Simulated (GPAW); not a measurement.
# Heat Shared between Emitter and Collector in an Ethenedithiol Junction between Iridium Chains

A molecular junction can carry electrons elastically and still dissipate the full electrical power. The heat then appears in the leads, over the inelastic length that an electron needs to relax. For ethenedithiol between two Ir chains at 0.15 V and 300 K, we ask how much goes to the lead that emits the electrons and how much to the one that collects them. The answer decides which lead needs the better heat sink, and what a thermometer on one lead should read when the bias is reversed.

## Heat released by one electron

Let the left lead L emit and the right lead R collect, with energies counted from the Fermi level and the bias split evenly:

μ_L = +eV/2, μ_R = −eV/2

Transport is taken as coherent and elastic. The net rate of crossings in an interval dE, both spins included, is then (2/h) T(E)(f_L − f_R) dE, where T(E) is the transmission per spin and f_L, f_R are the Fermi functions of the leads.

An electron that leaves at E is replaced by the circuit at μ_L, so the emitter gains the heat μ_L − E. The electron arrives in the collector with an excess E − μ_R. Hence

P_L = (2/h) ∫ (μ_L − E) T(E) (f_L − f_R) dE

P_R = (2/h) ∫ (E − μ_R) T(E) (f_L − f_R) dE

In the sum E cancels and μ_L − μ_R = eV remains, so P_L + P_R = IV. In the difference μ_L + μ_R = 0, and

P_R − P_L = (4/h) ∫ E T(E) (f_L − f_R) dE

The factor f_L − f_R is even in E. A transmission that is even about the Fermi level therefore heats both leads equally, and only its odd part makes a difference.

## The integrals for a linear transmission

We now approximate T(E) = T₀ + T′E across the whole window. Because ∂f/∂μ = −∂f/∂E,

f_L − f_R = ∫ (−∂f(E − μ)/∂E) dμ, with μ from −eV/2 to +eV/2

Put E = μ + x. The thermal weight −∂f/∂x has unit area and is even, so the mean of x is zero. With u = x/k_BΘ, where Θ is the temperature, the mean of x² is

(k_BΘ)² · 2 ∫₀^∞ u² e^(−u)/(1 + e^(−u))² du = (k_BΘ)² · 4(1 − 1/2² + 1/3² − …) = (π²/3)(k_BΘ)²

The series follows from expanding the denominator and integrating term by term; its sum is π²/12. Integrating over μ then gives

∫ (f_L − f_R) dE = eV

∫ E (f_L − f_R) dE = 0

∫ E² (f_L − f_R) dE = ∫ [μ² + (π²/3)(k_BΘ)²] dμ = (eV)³/12 + (π²/3)(k_BΘ)² eV

With G₀ = 2e²/h, the total power and the difference are

P = G₀T₀V²

P_R − P_L = (4/h) T′ [(π²/3)(k_BΘ)² eV + (eV)³/12]

The first term is the Peltier part ΔP₁. Half of it is the heat carried from one lead to the other, which by the Kelvin relation has the size GΘ|S|V, with G = G₀T₀ and S the thermopower. Thus |ΔP₁| = 2GΘ|S|V, and

|S| = (π²/3) k_B²Θ|T′|/(eT₀)

The second term, ΔP₃, survives at zero temperature. The two are equal at eV = 2πk_BΘ, about 0.16 eV at room temperature, so both are needed here.

## The numbers for this junction

The transmission was computed with the PBE functional at zero bias, without spin polarisation and without spin–orbit coupling. The grid step and the level in the table are settings of that computation, not results.

| quantity | symbol | value | unit | origin |
| --- | --- | --- | --- | --- |
| transmission per spin one grid step below the Fermi level | T_- | 0.5455 | – | computed [1] |
| transmission at the Fermi level | T_0 | 0.5350 | – | computed [1] |
| transmission one grid step above | T_+ | 0.4994 | – | computed [1] |
| grid step | δ | 0.02500 | eV | computed [1] |
| bias, split evenly | V | 0.15 | V | chosen condition |
| temperature of both leads | Θ | 300 | K | chosen condition |
| level of the transmission function | level | PBE, dzp atomic-orbital basis | – | computed [1] |

[1] Computed: GPAW 26.7.0, PAW setups; Landauer transmission from Green's functions with principal layers (ASE), zero bias.

Constants: k_B = 8.6173×10⁻⁵ eV/K; G_0 = 7.7481×10⁻⁵ S.

The slope follows from the points on either side of the Fermi level:

T′ = (T₊ − T₋)/(2δ) = (0.4994 − 0.5455)/(2 × 0.02500 eV) = −0.922 eV⁻¹

The thermal energy is

k_BΘ = 8.6173×10⁻⁵ eV/K × 300 K = 0.02585 eV

and the total power is

P = G₀T₀V² = 7.7481×10⁻⁵ S × 0.5350 × (0.15 V)² = 9.33×10⁻⁷ W = 933 nW

For the difference we keep energies in eV, so that (4/h)e² becomes 2G₀ and an energy of 1 eV corresponds to 1 V:

2G₀T′ = 2 × 7.7481×10⁻⁵ × (−0.922) = −1.429×10⁻⁴ A/V²

ΔP₁ = −1.429×10⁻⁴ × (π²/3) × 0.02585² × 0.15 W = −47.1 nW

ΔP₃ = −1.429×10⁻⁴ × 0.15³/12 W = −40.2 nW

P_R − P_L = −47.1 nW − 40.2 nW = −87.3 nW

The collector's share is

P_R/P = 1/2 + (P_R − P_L)/(2P) = 0.5 − 87.3/(2 × 933) = 0.453

The emitter takes the remaining 55 %. Electrons cross mostly in the lower part of the window, where they leave deep holes behind and arrive with little excess energy. This corresponds to a positive thermopower.

At low bias the cubic term drops out and P_R = GV(V − 2Θ|S|)/2. The collector is therefore cooled below

V_cool = 2Θ|S| = 2 × (0.922/0.5350) × (π²/3) × 0.02585² V = 7.58 mV

The working bias lies far above this threshold, and both leads are heated.

## Against the full integral

The reference uses the same computed transmission without the straight line. T(E) is multiplied by f_L − f_R and integrated numerically for the current, which times V gives the total power; with the further factor E, the integral gives the difference. The table samples T(E) more coarsely than the grid step above, so a sum over its rows repeats the reference only roughly.

transmission over the range that the bias window and its thermal edges cover (input of the reference) (computed: GPAW 26.7.0, PAW setups; Landauer transmission from Green's functions with principal layers (ASE), zero bias):

| E − E_F (eV) | T(E) |
| --- | --- |
| −0.2000 | 0.6028 |
| −0.1500 | 0.5768 |
| −0.1000 | 0.5437 |
| −0.05000 | 0.5411 |
| 0 | 0.5350 |
| 0.05000 | 0.4558 |
| 0.1000 | 0.1266 |
| 0.1500 | 0.1068 |
| 0.2000 | 0.1214 |

| quantity | estimate | reference | unit | estimate less reference |
| --- | --- | --- | --- | --- |
| difference of the two powers | −87.3 | −126 (a) | nW | +38.7 (+31 %) |
| total power | 933 | 843 (a) | nW | +90.0 (+10.7 %) |
| share in the collector | 0.453 | 0.425 (a) | – | +0.028 |

(a) Full calculation, as in [1].

The straight line makes the difference 31 % too small in magnitude and the total 10.7 % too large. Both errors push the share towards one half. The miss of 0.028 looks small beside 0.425, but one half comes out of any even transmission. What the model has to predict is the departure from one half, and it finds 0.047 where the full integral gives 0.075.

The table shows the cause. Between 0.05 and 0.10 eV above the Fermi level the transmission falls from 0.4558 to 0.1266. The window ends at 0.075 eV, but its thermal edge reaches past the fall. At 0.10 eV from the Fermi level, the transmission below exceeds that above by about 0.42, whereas the straight line allows only about 0.18. The missing electrons at the top of the window also lower the total current.

The same fall lies within reach of the thermal weight at low bias, and the full T(E) raises the cooling threshold from 7.58 mV to roughly 10 mV.

## What the share is good for

For the transmission computed here, the better answer is 42.5 % in the collector and the rest in the emitter. For heat sinking, one may allot half the power to each lead and add a margin of a fifth; this covers both the linear and the full result, so the error of the straight line is harmless there. The margin makes no allowance for an error in the transmission itself. If the fall really lies closer to the Fermi level, the emitter may need more.

An experiment can use one thermometer on one lead. Reversing the bias swaps emitter and collector, and the heating of that lead changes by |P_R − P_L|, about 15 % of the total power in the full integral. The sign tells on which side of the Fermi level the transmission is larger. To infer the slope or the thermopower from the size of the signal, an error of 31 % is too much, and the full integral should be used. That removes the error of the straight line, but not that of the computed transmission.

Both calculations share a further uncertainty: the position of the fall. It rests on the PBE energies of the molecule and of the chains, and a shift of about a tenth of an eV would be enough to carry it out of the window or close to the centre. Three features of the computation add to the doubt. Spin–orbit coupling is strong in iridium and can shift and split its d bands, but it is left out. The electron density was converged with a smearing several times wider than k_BΘ, which can affect how the levels line up. Where the junction joins the lead, the first chain layer does not quite match the lead, and the misfit in energy is as large as the distance from the Fermi level to the fall. We cannot say which way these would move the fall, or how far. If the fall lay well above the window, the share would move towards one half; if it lay near the centre, the asymmetry would grow. Both calculations also hold T(E) rigid, while a real bias can shift the levels.

We conjecture that the fall marks a band edge of the monatomic Ir chain, whose d bands are narrow. In that case bulk electrodes would remove much of the asymmetry, and magnetic moments on the chain, which the computation excludes, would split the fall by spin. For a real junction, the predicted share therefore illustrates what a fall near the edge of the window can do; it is neither a calibration value nor a bound on the asymmetry.

Measured cost of this study's runs, whether or not they are used above (GPAW, PBE, LCAO, HIr8CS, 22 atoms, k-mesh 1×1×2, basis dzp), all on 1 thread of Arm Neoverse N1, shared host:

| run | transverse mesh | wall time |
| --- | --- | --- |
| relaxation | – | 77 min |
| transmission | 1×1 | 7.5 min |
